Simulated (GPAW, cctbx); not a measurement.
## What do these deviations say about the bonding?

CaPb3S4, Pm-3m (no. 221), a = 5.9514 Å, b = 5.9514 Å, c = 5.9514 Å, α = 90.00°, β = 90.00°, γ = 90.00°.

| atom | mult. | x | y | z |
| --- | --- | --- | --- | --- |
| Pb1 | 3 | 0 | 1/2 | 1/2 |
| Ca1 | 1 | 0 | 0 | 0 |
| S1 | 3 | 1/2 | 0 | 0 |
| S2 | 1 | 1/2 | 1/2 | 1/2 |

The cell is our own: ordered rocksalt alloy in the eight-atom cube, 1 of 4 Pb sites given to Ca.

Absolute values of the static structure factors of the conventional cell from DFT (PBE, GPAW) against free spherical atoms, in electrons:

| hkl | d (Å) | free atoms | crystal |
| --- | --- | --- | --- |
| 010 | 5.951 | 60.71 | 60.55 |
| 011 | 4.208 | 59.35 | 59.23 |
| 111 | 3.436 | 186.80 | 185.90 |
| 020 | 2.976 | 279.71 | 280.51 |
| 021 | 2.662 | 55.85 | 55.82 |
| 121 | 2.430 | 54.89 | 54.92 |
| 022 | 2.104 | 253.58 | 253.53 |
| 122 | 1.984 | 52.44 | 52.48 |
| 030 | 1.984 | 52.44 | 52.32 |
| 031 | 1.882 | 51.73 | 51.67 |

**Question.** Which way does charge move, and which reflections show it best?

Project each element's phase sum on the total phase. |F| rises if density moves to atoms that scatter in phase and falls if it moves to atoms that scatter against it; the rule is for low angles, since changes of shape take over beyond. Where all elements are in phase the terms compete, and the compactness of the donor's and the acceptor's density matters too.

| hkl | Pb in phase | Ca in phase | S in phase | change (e) | (%) |
| --- | --- | --- | --- | --- | --- |
| 010 | +1.0 | -1.0 | 0.0 | -0.16 | -0.3 |
| 011 | +1.0 | -1.0 | 0.0 | -0.12 | -0.2 |
| 111 | +3.0 | +1.0 | -4.0 | -0.90 | -0.5 |
| 020 | +3.0 | +1.0 | +4.0 | +0.79 | +0.3 |
| 021 | +1.0 | -1.0 | 0.0 | -0.03 | -0.1 |
| 121 | +1.0 | -1.0 | 0.0 | +0.03 | +0.1 |
| 022 | +3.0 | +1.0 | +4.0 | -0.05 | 0.0 |
| 122 | +1.0 | -1.0 | 0.0 | +0.04 | +0.1 |

Low-angle reflections that set elements apart and change by more than 0.05 e: 010, 011 and 111 (021, 121 and 122 hardly move and tell little). The signs fit a gain of density on S and a loss on Pb and Ca. The best witness is 111, -0.5 %, where S enters with -4.0. The real-space density agrees: Voronoi charges Pb +0.38, Ca +0.23, S -0.34 e. The shortest bond, Pb–S, has Δρ = +0.02 e/Å³ at its midpoint.

What the underlying runs cost (CaPb3S4), on shared hosts:

| program | run | level | atoms | k-mesh | cutoff | hardware | wall time |
| --- | --- | --- | --- | --- | --- | --- | --- |
| GPAW | relaxation | PBE | 8 | 4×4×4 | 650 eV | 4 MPI ranks of Arm Neoverse N1 | 2.1 min |
| GPAW | SCF and density | PBE | 8 | 4×4×4 | 600 eV | 4 MPI ranks of Arm Neoverse N1 | 61 s |
| cctbx | structure factors | – | – | – | – | 1 thread of Arm Neoverse N1 | 0.51 s |

Each time is that of one step. Some steps read the files of earlier runs, which need not all be listed here.
